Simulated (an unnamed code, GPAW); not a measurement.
# Geometry or basis: what sets the conductance of ethene-1,2-dithiol between two Al chains, part 2 of 3

Wanted: T(E) of ethene-1,2-dithiol between two Al chains at a relaxed geometry in two programs, beside the unrelaxed structure.

GPAW 26.7.0 and the unnamed code; unnamed-code plane waves; relaxation of the junction with the lead ends held; PAW set soft_1 (the session's first sound run).

So far. Step 2 (Relaxation): The relaxation lowered the energy of the cell by 1.40 eV.

## 3. Plane-wave reference (PBE)

Plane waves give the reference curve, free of the bias of atom-centred orbitals.

This step: unnamed-code plane waves; Landauer transmission by layers, zero bias; PAW set soft_1 (unnamed code).

Contents of input.yaml:

```yaml
crystal:
  lattice:
    - [9.3359150259, 0.0, 0.0]
    - [0.0, 9.0, 0.0]
    - [0.0, 0.0, 37.8420933088]
  atoms:
    - { symbol: Al, position: [0.5, 0.5, 0.0317107193] }
    - { symbol: Al, position: [0.5, 0.5, 0.095132158] }
    - { symbol: Al, position: [0.5, 0.5, 0.1585535967] }
    - { symbol: Al, position: [0.5, 0.5, 0.2219750354] }
    - { symbol: Al, position: [0.5, 0.5, 0.285396474] }
    - { symbol: Al, position: [0.4188758322, 0.3476351226, 0.3384839258] }
    - { symbol: Al, position: [0.4835388834, 0.4753330503, 0.3976477277] }
    - { symbol: S, position: [0.4431303436, 0.3812245684, 0.4515831952] }
    - { symbol: H, position: [0.4524916867, 0.3832277009, 0.52749407] }
    - { symbol: C, position: [0.5043150299, 0.5133294734, 0.4824910377] }
    - { symbol: C, position: [0.4967417934, 0.487480097, 0.5175366072] }
    - { symbol: H, position: [0.5485647477, 0.6175722154, 0.4725340783] }
    - { symbol: S, position: [0.5579445648, 0.6195482213, 0.5484506258] }
    - { symbol: Al, position: [0.5173416267, 0.5254473492, 0.6023781228] }
    - { symbol: Al, position: [0.5817137891, 0.6526335862, 0.6616211675] }
    - { symbol: Al, position: [0.5, 0.5, 0.714603526] }
    - { symbol: Al, position: [0.5, 0.5, 0.7780249646] }
    - { symbol: Al, position: [0.5, 0.5, 0.8414464033] }
    - { symbol: Al, position: [0.5, 0.5, 0.904867842] }
    - { symbol: Al, position: [0.5, 0.5, 0.9682892807] }
kpoints:
  mp_grid: { grid: [1, 1, 2] }
hamiltonian:
  xc: pbe
  pseudopotentials: { kind: paw, paw: { folder: soft_1 } }
scf:
  occupations: { method: fermi_dirac, width: 0.1 }
output:
  transmission:
    leads: [[0, 1]]
    e_range: [-2, 2]
    de: 0.025
    kmesh: [1, 1]
    reduced_basis: true
  write_potential: true
  write_density: true
  volumetric_format: npy
```

Started as:

```console
> dft run input.yaml --threads 4 --pin off --max-ram 8192MiB --backend cpu --events-out ev --progress --plain --runs-dir out
```

Numbers of over 12 decimals in the logs are rounded to 6 here.

What it wrote:

```text
[...]
Crystal: 20 atoms, lattice volume = 3179.615 Å³
Basis set: ecut = 420 eV, 62119 PW (Γ)
Bands: 52, of which v1, the nominal top of the filled ones, is band 32 counted from 1 (31 counted from 0)
Symmetry: 1 space group operations
[...]
k-points: 2
[...]
SCF iter   1: F=—  HF=-9843.105267 eV  |F-HF|=—  |Δ(HF+E_count)|=         —  Δρ=1.89e-2  dr2=1.83e1  ethr=3.10e-3  ⟨swp⟩=8.0  Hψ=586  notcnv=0
[...]
SCF iter  12: F=-9837.689611 eV  HF=-9837.689611 eV  |F-HF|=3.66e-9  |Δ(HF+E_count)|=   1.19e-7  Δρ=5.04e-7  dr2=1.97e-8  ethr=1.56e-10  ⟨swp⟩=20.0  Hψ=596  notcnv=0
SCF 1 converged in 12 iterations: F = -9837.689611 eV  dr2 = 1.97e-8
[...]
transmission: 47 of 282 steps passed
transmission: 94 of 282 steps passed
[...]
transmission: 282 of 282 steps passed
WARN: The output density's exchange-correlation potential varies sharply where the density is thin. Do not read a vacuum level from v_tot or v_xc, or from such a field of the output density. On a cell that repeats whose density bears no net charge and no dipole along the vacuum's axis use v_es (v_loc + v_h of the components); under efield.dipole_correction with no amplitude use v_es + v_field, which holds any externa [...]
SCF converged after 12 iterations
Free energy (F): -9837.689611 eV
[...]
Internal energy: -9837.074569 eV  (E = F + TS)
E sigma→0 (E₀):  -9837.382090 eV
Entropy (-TS):   -0.615042 eV (-30.752 meV/atom)
Fermi energy:    -2.992164 eV
[...]
--- Band table (eV) ---
  k-point 0: bands = [... 28 lower, -3.3228, -3.2332, -3.1612, -3.0577, -2.9365, -2.8669, -2.6790, -2.5527, ... 16 higher]
  k-point 1: bands = [... 28 lower, -3.3238, -3.2239, -3.1573, -3.0784, -2.9452, -2.8342, -2.6669, -2.5972, ... 16 higher]
--- Transmission ---
  basis      : 737 plane waves across, 47 finite elements along
  points     : 1, standing for a mesh of 1 x 1
  filling    : by the input's occupations and mesh, since the crystals that have channels conduct as metals do. If one of these is a semiconductor, that mesh has misplaced its level
  energies   : 161 from -2.000000 to 2.000000 eV about the Fermi level, 0.025000 eV apart; the leads are filled to 0.000000 eV, and channels, transmission and decay are at 0.000000 eV
  crystal 0  : Al1, at the sites [0, 1], period 2.4000 Å, over 24.00 Å; its Hamiltonian steps by up to 2.4 meV
    offset         : up to 0.0000 Å between an atom of the period and one for which it stands
    filled         : 12.0 meV over the level at which it is neutral
    channels       : 2.000000e0 a spin
    conductance    : 1.8443e14 S/m² at 300 K; may be off by some 0.0 % by where its bands' edges are placed, 0.0 % from the distance to neutral
  junction   : crystal 0 to crystal 0, 0.70 to 36.14 Å
    transmission   : 3.815532e-2 a spin
    error estimate : 1.446068e-5 a spin from the reduction of the transverse basis, at the most 5.540851e-5 at 1.975000 eV
    conductance    : 3.4861e12 S/m² at 300 K (3.4862e12 on every other energy)
    error estimate : 0.0 % from the energy spacing and 0.0 % from band edges of the leads and from resonances (wavevectors taken as independent; lower de), 0.1 % from the reduction of the transverse basis, 0.8 % from the steps of its leads' Hamiltonians or their offsets (lay more layers), 2.1 % from the distance to neutral
    resistance     : 2.8143e-1 Ω µm² beyond half of each lead's own
```

Elapsed: 51 s, on 4 threads of Arm Neoverse V1, shared host; peak memory 2.7 GiB; 2.7 min of CPU time.

Numbers from this step:

| Item | Value |
| --- | --- |
| free energy | -9837.6896 eV |
| lead level | 0 eV from the Fermi level |
| transmission at the Fermi level (one spin) | 0.03816 |
| open channels of the lead at the Fermi level (one spin) | 2 |
| step of the potential along the lead | 2.4 meV |
| offset of the lead | 0 Å |
| filling of the lead less its bulk value, in size | 12 meV |
| conductance | 0.03780 G₀ |

One spin. The transmission, zone mean by energy, zero at the Fermi level:

| energy (eV) | transmission, zone mean |
| --- | --- |
| -2.000 | 0.00769 |
| -1.900 | 0.0109 |
| -1.800 | 0.0164 |
| -1.700 | 0.0247 |
| -1.650 | 0.0277 |
| -1.600 | 0.0256 |
| -1.500 | 0.00600 |
| -1.400 | 3.2e-5 |
| -1.300 | 8.0e-5 |
| -1.200 | 0 |
| -1.100 | 0 |
| -1.000 | 0 |
| -0.900 | 0 |
| -0.800 | 0 |
| -0.700 | 0 |
| -0.600 | 0 |
| -0.500 | 0 |
| -0.400 | 0 |
| -0.300 | 0.00494 |
| -0.200 | 0.0165 |
| -0.100 | 0.0298 |
| 0.000 | 0.0382 |
| 0.100 | 0.0433 |
| 0.200 | 0.0481 |
| 0.300 | 0.0535 |
| 0.400 | 0.0586 |
| 0.500 | 0.0620 |
| 0.575 | 0.0627 |
| 0.600 | 0.0625 |
| 0.700 | 0.0602 |
| 0.800 | 0.0562 |
| 0.900 | 0.0520 |
| 1.000 | 0.0508 |
| 1.100 | 0.0490 |
| 1.200 | 0.0473 |
| 1.300 | 0.0460 |
| 1.400 | 0.0455 |
| 1.500 | 0.0468 |
| 1.600 | 0.0506 |
| 1.700 | 0.0575 |
| 1.800 | 0.0683 |
| 1.900 | 0.0847 |
| 2.000 | 0.109 |

One spin. Table of open channels, zone mean by energy, zero at the Fermi level:

energy (eV), open channels, zone mean and a bar:
```
   -2.000       1.00 ##########
   -1.900       1.00 ##########
   -1.800       1.00 ##########
   -1.700       1.00 ##########
   -1.600       1.00 ##########
   -1.500       1.00 ##########
   -1.400       1.00 ##########
   -1.300       1.00 ##########
   -1.200       0.00 
   -1.100       0.00 
   -1.000       0.00 
   -0.900       0.00 
   -0.800       0.00 
   -0.700       0.00 
   -0.600       0.00 
   -0.500       0.00 
   -0.400       0.00 
   -0.300       2.00 ####################
   -0.200       2.00 ####################
   -0.100       2.00 ####################
    0.000       2.00 ####################
    0.100       2.00 ####################
    0.200       2.00 ####################
    0.300       2.00 ####################
    0.400       2.00 ####################
    0.500       2.00 ####################
    0.600       2.00 ####################
    0.700       2.00 ####################
    0.800       2.00 ####################
    0.900       2.00 ####################
    1.000       3.00 ##############################
    1.100       3.00 ##############################
    1.200       3.00 ##############################
    1.300       3.00 ##############################
    1.400       3.00 ##############################
    1.500       3.00 ##############################
    1.600       3.00 ##############################
    1.700       3.00 ##############################
    1.800       3.00 ##############################
    1.900       3.00 ##############################
    2.000       3.00 ##############################
```

Crystal 0, spin -, k parallel (0, 0); distinct values, listed up to 1.5 1/Å. The Im kz of the slowest decaying states by energy, zero at the Fermi level:

| energy (eV) | decay 1 (Å⁻¹) | decay 2 (Å⁻¹) | decay 3 (Å⁻¹) | decay 4 (Å⁻¹) |
| --- | --- | --- | --- | --- |
| -2.000 | 0.672 | 0.672 | 1.15 | 1.26 |
| -1.800 | 0.629 | 0.629 | 1.13 | 1.24 |
| -1.600 | 0.582 | 0.583 | 1.11 | 1.22 |
| -1.400 | 0.532 | 0.532 | 1.08 | 1.20 |
| -1.200 | 0.0351 | 0.476 | 0.477 | 1.06 |
| -1.000 | 0.0785 | 0.412 | 0.413 | 1.03 |
| -0.800 | 0.0996 | 0.337 | 0.339 | 1.01 |
| -0.600 | 0.112 | 0.240 | 0.241 | 0.981 |
| -0.400 | 0.0358 | 0.0453 | 0.119 | 0.954 |
| -0.200 | 0.121 | 0.926 | 1.06 | 1.14 |
| 0.000 | 0.119 | 0.897 | 1.03 | 1.11 |
| 0.200 | 0.112 | 0.867 | 1.01 | 1.09 |
| 0.400 | 0.101 | 0.836 | 0.980 | 1.07 |
| 0.600 | 0.0837 | 0.804 | 0.953 | 1.04 |
| 0.800 | 0.0536 | 0.771 | 0.925 | 1.02 |
| 1.000 | 0.736 | 0.896 | 0.990 | 1.06 |
| 1.200 | 0.699 | 0.866 | 0.963 | 1.04 |
| 1.400 | 0.660 | 0.835 | 0.935 | 1.01 |
| 1.600 | 0.619 | 0.803 | 0.907 | 0.987 |
| 1.800 | 0.574 | 0.770 | 0.877 | 0.960 |
| 2.000 | 0.526 | 0.735 | 0.847 | 0.932 |

Crystal 0, spin -, k parallel (0, 0). The Re kz of states that move upwards by energy, zero at the Fermi level:

| energy (eV) | channel 1 (Å⁻¹) | channel 2 (Å⁻¹) | channel 3 (Å⁻¹) |
| --- | --- | --- | --- |
| -2.000 | 1.13 | - | - |
| -1.800 | 1.16 | - | - |
| -1.600 | 1.20 | - | - |
| -1.400 | 1.24 | - | - |
| -1.200 | - | - | - |
| -1.000 | - | - | - |
| -0.800 | - | - | - |
| -0.600 | - | - | - |
| -0.400 | - | - | - |
| -0.200 | 0.233 | 0.235 | - |
| 0.000 | 0.332 | 0.334 | - |
| 0.200 | 0.408 | 0.409 | - |
| 0.400 | 0.472 | 0.473 | - |
| 0.600 | 0.529 | 0.529 | - |
| 0.800 | 0.579 | 0.580 | - |
| 1.000 | -1.26 | 0.626 | 0.627 |
| 1.200 | -1.22 | 0.670 | 0.670 |
| 1.400 | -1.19 | 0.710 | 0.711 |
| 1.600 | -1.16 | 0.749 | 0.750 |
| 1.800 | -1.14 | 0.786 | 0.786 |
| 2.000 | -1.11 | 0.821 | 0.821 |

The electrostatic potential energy of an electron (with the applied field's), less the Fermi level, planar mean oscillates, so the rows of the table below give means over windows of 2.37 Å about each position, cut where the curve ends. Its first 14 maxima inside the range that stand out by 2 % of the span (Å: eV): 1.2: 3.23, 2.4: 3.84, 3.5: 3.22, 4.7: 3.83, 7.2: 3.83, 8.4: 3.20, 9.6: 3.77, 10.8: 3.12, 11.8: 3.38, 12.9: 3.13, 13.9: 3.55, 16.1: 3.57, 18.9: 3.82, 21.7: 3.57. Its first 14 minima: 0.9: 3.20, 1.5: 3.20, 3.3: 3.20, 3.8: 3.20, 5.8: 3.20, 8.1: 3.18, 8.7: 3.17, 10.5: 3.10, 11.1: 3.06, 12.4: 3.07, 13.2: 3.08, 15.4: 2.98, 17.1: 2.79, 20.7: 2.79.

Table of electrostatic potential energy of an electron (with the applied field's), less the Fermi level, planar mean by z; means over each step:

| z (Å) | electrostatic potential energy of an electron (with the applied field's), less the Fermi level, planar mean (eV) |
| --- | --- |
| 1.19 | 3.44 |
| 3.56 | 3.43 |
| 5.93 | 3.43 |
| 8.29 | 3.41 |
| 10.67 | 3.29 |
| 13.04 | 3.24 |
| 15.41 | 3.20 |
| 17.77 | 3.07 |
| 20.14 | 3.06 |
| 22.52 | 3.21 |
| 24.89 | 3.24 |
| 27.25 | 3.30 |
| 29.62 | 3.41 |
| 32.00 | 3.43 |
| 34.37 | 3.43 |
| 36.74 | 3.40 |

The valence density, planar mean oscillates, so the rows of the table below give means over windows of 2.37 Å about each position, cut where the curve ends. Its maxima inside the range that stand out by 2 % of the span (Å: e/Å³): 2.4: 0.0170, 4.7: 0.0170, 7.1: 0.0170, 9.3: 0.0170, 11.8: 0.0205, 14.2: 0.0180, 17.9: 0.0635, 20.0: 0.0635, 23.7: 0.0180, 26.0: 0.0205, 28.5: 0.0170, 30.7: 0.0170, 33.1: 0.0170, 35.5: 0.0170. Its first 14 minima: 1.2: 0.0121, 3.5: 0.0121, 5.9: 0.0122, 8.4: 0.0123, 10.6: 0.0131, 12.9: 0.0145, 15.2: 0.0122, 18.9: 0.0366, 22.6: 0.0122, 25.0: 0.0145, 27.2: 0.0131, 29.4: 0.0123, 31.9: 0.0122, 34.3: 0.0121.

Valence density, planar mean against z; means over each step:

| z (Å) | valence density, planar mean (e/Å³) |
| --- | --- |
| 1.19 | 0.0149 |
| 3.56 | 0.0149 |
| 5.93 | 0.0149 |
| 8.29 | 0.0149 |
| 10.67 | 0.0161 |
| 13.04 | 0.0170 |
| 15.41 | 0.0186 |
| 17.77 | 0.0501 |
| 20.14 | 0.0501 |
| 22.52 | 0.0179 |
| 24.89 | 0.0170 |
| 27.25 | 0.0160 |
| 29.62 | 0.0149 |
| 32.00 | 0.0149 |
| 34.37 | 0.0149 |
| 36.74 | 0.0146 |

T at the Fermi level is 0.0382 of 2 open channels a spin.

## 4. Double-zeta polarised basis

Localised orbitals split the wire into layers that couple to their neighbours alone, which is what the Green's function method needs; double zeta with polarisation is the usual level for numbers.

This step: GPAW LCAO, PAW setups; Landauer transmission from Green's functions with principal layers (ASE), zero bias (GPAW 26.7.0).

Contents of run.py:

```python
import json
import numpy as np
from ase import Atoms
from ase.transport.calculators import TransportCalculator
from gpaw import GPAW, FermiDirac
from gpaw.lcao.tools import get_lcao_hamiltonian
from scipy.linalg import eigh

# The junction with lead layers at both ends, along the third cell vector
device = Atoms(
    ['Al', 'Al', 'Al', 'Al', 'Al', 'Al', 'Al', 'S', 'H', 'C', 'C', 'H', 'S', 'Al', 'Al', 'Al', 'Al', 'Al', 'Al', 'Al'],
    positions=[
        [4.66796, 4.50000, 1.20000],
        [4.66796, 4.50000, 3.60000],
        [4.66796, 4.50000, 6.00000],
        [4.66796, 4.50000, 8.40000],
        [4.66796, 4.50000, 10.80000],
        [3.91059, 3.12872, 12.80894],
        [4.51428, 4.27800, 15.04782],
        [4.13703, 3.43102, 17.08885],
        [4.22442, 3.44905, 19.96148],
        [4.70824, 4.61997, 18.25847],
        [4.63754, 4.38732, 19.58467],
        [5.12135, 5.55815, 17.88168],
        [5.20892, 5.57593, 20.75452],
        [4.82986, 4.72903, 22.79525],
        [5.43083, 5.87370, 25.03713],
        [4.66796, 4.50000, 27.04209],
        [4.66796, 4.50000, 29.44209],
        [4.66796, 4.50000, 31.84209],
        [4.66796, 4.50000, 34.24209],
        [4.66796, 4.50000, 36.64209]],
    cell=[[9.33592, 0.0, 0.0], [0.0, 9.0, 0.0], [0.0, 0.0, 37.84209]],
    pbc=True)

# One principal layer of the lead: the first 4 atoms of the device
lead = Atoms(
    ['Al', 'Al', 'Al', 'Al'],
    positions=[
        [4.66796, 4.50000, 1.20000],
        [4.66796, 4.50000, 3.60000],
        [4.66796, 4.50000, 6.00000],
        [4.66796, 4.50000, 8.40000]],
    cell=[[9.33592, 0.0, 0.0], [0.0, 9.0, 0.0], [0.0, 0.0, 9.6]],
    pbc=True)

settings = dict(mode='lcao', basis='dzp', xc='PBE', h=0.2,
                occupations=FermiDirac(0.1), maxiter=250,
                mixer=dict(beta=0.1, nmaxold=8, weight=100.0),
                convergence=dict(density=0.0001))
energies = np.arange(-2, 2 + 1e-9, 0.025)
eta = 0.0001
n1, n2 = 1, 1
# k and -k transmit alike, so half of the mesh across the current serves
mesh = [(i, j) for i in range(n1) for j in range(n2) if (i, j) <= (-i % n1, -j % n2)]
weights = np.array([1 if (i, j) == (-i % n1, -j % n2) else 2 for i, j in mesh]) / (n1 * n2)

# [... helper functions left out ...]
fermi_lead = ground_state(lead, (1, 1, 12), 'lead.txt')
fermi_device = ground_state(device, (1, 1, 2), 'device.txt')
# [... loop over the mesh left out, but for ...]
        # Shift the lead onto the potential of the device's first layer
        shift = ((H[:, 0, 0] - H0[:, 0, 0]) / S0[0, 0]).real.mean()
# [...]
kT = 8.617333e-5 * 300
bias = [0.1, 0.2, 0.5, 1.0, 1.5, 2.0]
# [... integrals and printing left out ...]
```

Started as:

```console
> OMP_NUM_THREADS=1 OPENBLAS_NUM_THREADS=1 python run.py
```

What it wrote:

```text
basis functions: device 244, principal layer 52
Fermi level: lead -3.1648 eV, device -2.9870 eV; lead shifted by 0.0180 eV
largest coupling past the next layer 1.11e-15 eV, largest misfit of the first layer 0.055 eV
  E-E_F (eV)   T (one spin)  channels
    -2.000    8.9703e-03    1.0000
    -1.975    9.7779e-03    1.0000
    -1.950    1.0705e-02    1.0000
    -1.925    1.1774e-02    1.0000
    -1.900    1.3013e-02    1.0000
    -1.875    1.4452e-02    1.0000
    -1.850    1.6127e-02    1.0000
    -1.825    1.8080e-02    1.0000
    -1.800    2.0348e-02    1.0000
    -1.775    2.2963e-02    1.0000
    -1.750    2.5929e-02    1.0000
    -1.725    2.9196e-02    1.0000
    -1.700    3.2605e-02    1.0000
    -1.675    3.5821e-02    1.0000
    -1.650    3.8255e-02    1.0000
    -1.625    3.9070e-02    1.0000
[...]
1.825    6.2965e-02    3.0000
     1.850    6.5570e-02    3.0000
     1.875    6.8458e-02    3.0000
     1.900    7.1649e-02    3.0000
     1.925    7.5168e-02    3.0000
     1.950    7.9040e-02    3.0000
     1.975    8.3295e-02    3.0000
     2.000    8.7963e-02    3.0000
conductance at 300 K: 0.043289 G0 a cell; thermopower -10.2 uV/K
current from the zero-bias T(E) at 0.1 V: 0.33384 uA
current from the zero-bias T(E) at 0.2 V: 0.65846 uA
current from the zero-bias T(E) at 0.5 V: 1.5174 uA
current from the zero-bias T(E) at 1.0 V: 2.7556 uA
current from the zero-bias T(E) at 1.5 V: 4.0209 uA
current from the zero-bias T(E) at 2.0 V: 5.1428 uA
```

Numbers from this step:

| Property | Result |
| --- | --- |
| conductance | 0.04329 G₀ |
| thermopower | -10.20 μV/K |
| largest coupling past the next principal layer | 1.11e-15 eV |
| largest misfit of the first principal layer | 0.05466 eV |
| shift that aligns the lead | 0.01804 eV |
| basis functions of the junction | 244 |
| basis functions of a principal layer | 52 |
| transmission at the Fermi level (one spin) | 0.04385 |

One spin. The transmission, zone mean by energy, zero at the Fermi level:

| energy (eV) | transmission, zone mean |
| --- | --- |
| -2.000 | 0.00897 |
| -1.900 | 0.0130 |
| -1.800 | 0.0203 |
| -1.700 | 0.0326 |
| -1.625 | 0.0391 |
| -1.600 | 0.0374 |
| -1.500 | 0.0105 |
| -1.400 | 2.6e-4 |
| -1.300 | 9.6e-6 |
| -1.200 | 3.9e-12 |
| -1.100 | 4.6e-12 |
| -1.000 | 3.5e-12 |
| -0.900 | 6.2e-12 |
| -0.800 | 8.5e-11 |
| -0.700 | 2.1e-11 |
| -0.600 | 0 |
| -0.500 | 0 |
| -0.400 | 1.1e-10 |
| -0.300 | 0.00587 |
| -0.200 | 0.0189 |
| -0.100 | 0.0352 |
| 0.000 | 0.0439 |
| 0.100 | 0.0476 |
| 0.200 | 0.0516 |
| 0.300 | 0.0570 |
| 0.400 | 0.0626 |
| 0.500 | 0.0663 |
| 0.550 | 0.0669 |
| 0.600 | 0.0667 |
| 0.700 | 0.0642 |
| 0.800 | 0.0603 |
| 0.900 | 0.0565 |
| 1.000 | 0.0548 |
| 1.100 | 0.0527 |
| 1.200 | 0.0508 |
| 1.300 | 0.0491 |
| 1.400 | 0.0480 |
| 1.500 | 0.0479 |
| 1.600 | 0.0495 |
| 1.700 | 0.0536 |
| 1.800 | 0.0606 |
| 1.900 | 0.0716 |
| 2.000 | 0.0880 |

Crossings of the lead's bands, unfolded to its shortest repeat. The open channels, zone mean by energy, zero at the Fermi level:

| energy (eV) | open channels, zone mean |
| --- | --- |
| -2.000 | 1 |
| -1.900 | 1 |
| -1.800 | 1 |
| -1.700 | 1 |
| -1.600 | 1 |
| -1.500 | 1 |
| -1.400 | 1 |
| -1.300 | 1 |
| -1.200 | 0 |
| -1.100 | 0 |
| -1.000 | 0 |
| -0.900 | 0 |
| -0.800 | 0 |
| -0.700 | 0 |
| -0.600 | 0 |
| -0.500 | 0 |
| -0.400 | 0 |
| -0.300 | 2 |
| -0.200 | 2 |
| -0.100 | 2 |
| 0.000 | 2 |
| 0.100 | 2 |
| 0.200 | 2 |
| 0.300 | 2 |
| 0.400 | 2 |
| 0.500 | 2 |
| 0.600 | 2 |
| 0.700 | 2 |
| 0.800 | 2 |
| 0.900 | 2 |
| 1.000 | 3 |
| 1.100 | 3 |
| 1.200 | 3 |
| 1.300 | 3 |
| 1.400 | 3 |
| 1.500 | 3 |
| 1.600 | 3 |
| 1.700 | 3 |
| 1.800 | 3 |
| 1.900 | 3 |
| 2.000 | 3 |

Not self-consistent under bias; the bias window is split evenly. The current through one cell, from the zero-bias transmission by bias:

| bias (V) | current through one cell, from the zero-bias transmission (μA) |
| --- | --- |
| 0.100 | 0.334 |
| 0.200 | 0.658 |
| 0.500 | 1.52 |
| 1.000 | 2.76 |
| 1.500 | 4.02 |
| 2.000 | 5.14 |

Table of transmission of the three most open eigenchannels by energy, zero at the Fermi level:

| energy (eV) | channel 1 | channel 2 | channel 3 |
| --- | --- | --- | --- |
| -2.000 | 0.00897 | 0 | 0 |
| -1.800 | 0.0203 | 0 | 0 |
| -1.600 | 0.0374 | 0 | 0 |
| -1.400 | 2.6e-4 | 0 | 0 |
| -1.200 | 3.9e-12 | 0 | 0 |
| -1.000 | 3.4e-12 | 0 | 0 |
| -0.800 | 8.5e-11 | 0 | 0 |
| -0.600 | 0 | 0 | 0 |
| -0.400 | 1.0e-10 | 1.1e-11 | 0 |
| -0.200 | 0.0184 | 5.5e-4 | 0 |
| 0.000 | 0.0420 | 0.00184 | 0 |
| 0.200 | 0.0489 | 0.00268 | 0 |
| 0.400 | 0.0605 | 0.00215 | 0 |
| 0.600 | 0.0659 | 7.3e-4 | 0 |
| 0.800 | 0.0603 | 3.4e-5 | 1.8e-10 |
| 1.000 | 0.0517 | 0.00303 | 1.4e-4 |
| 1.200 | 0.0450 | 0.00544 | 2.8e-4 |
| 1.400 | 0.0415 | 0.00632 | 1.6e-4 |
| 1.600 | 0.0418 | 0.00777 | 1.0e-5 |
| 1.800 | 0.0471 | 0.0135 | 7.1e-6 |
| 2.000 | 0.0605 | 0.0274 | 1.8e-5 |

At the Fermi level T is 0.0439 against 0.0382 in plane waves. Couplings past the next layer reach 1.1e-15 eV, small enough to drop; the matrix elements of the cell's first layer differ from the bulk lead's by up to 0.055 eV. That layer keeps its own values in the calculation, and only beyond it is the lead taken as perfect. The Fermi levels of lead and junction count from different zeros of potential, one for each periodic cell; with both set to zero, the small remaining shift is what aligns them. By hand: G = 0.04329 × 77.48 μS = 3.35 μS, a resistance of 298 kΩ; at 0.1 V a linear junction would pass 0.335 μA, and the integral over the bias window gives 0.334 μA. Mott's formula, S = -(π²/3)(k_B²T/e) d ln T/dE, has the prefactor 7.33 μV/K·eV at 300 K; T = 0.04243 at -0.025 eV and 0.04498 at 0.025 eV give a slope of 1.17 per eV and S = -8.55 μV/K, beside -10.2 μV/K from the thermal integral, which interpolates the same grid.

(Continued in part 3 of 3.)

[Logs are printed without paths, hosts, clocks, repeated set-up lines and the standing remarks that a program may print on its own settings, such as how far it seeks lower states.]

[Hosts, paths, dates, database ids (printed as entryN), source tags and the programs' standing remarks are cut or masked in the printed files.]
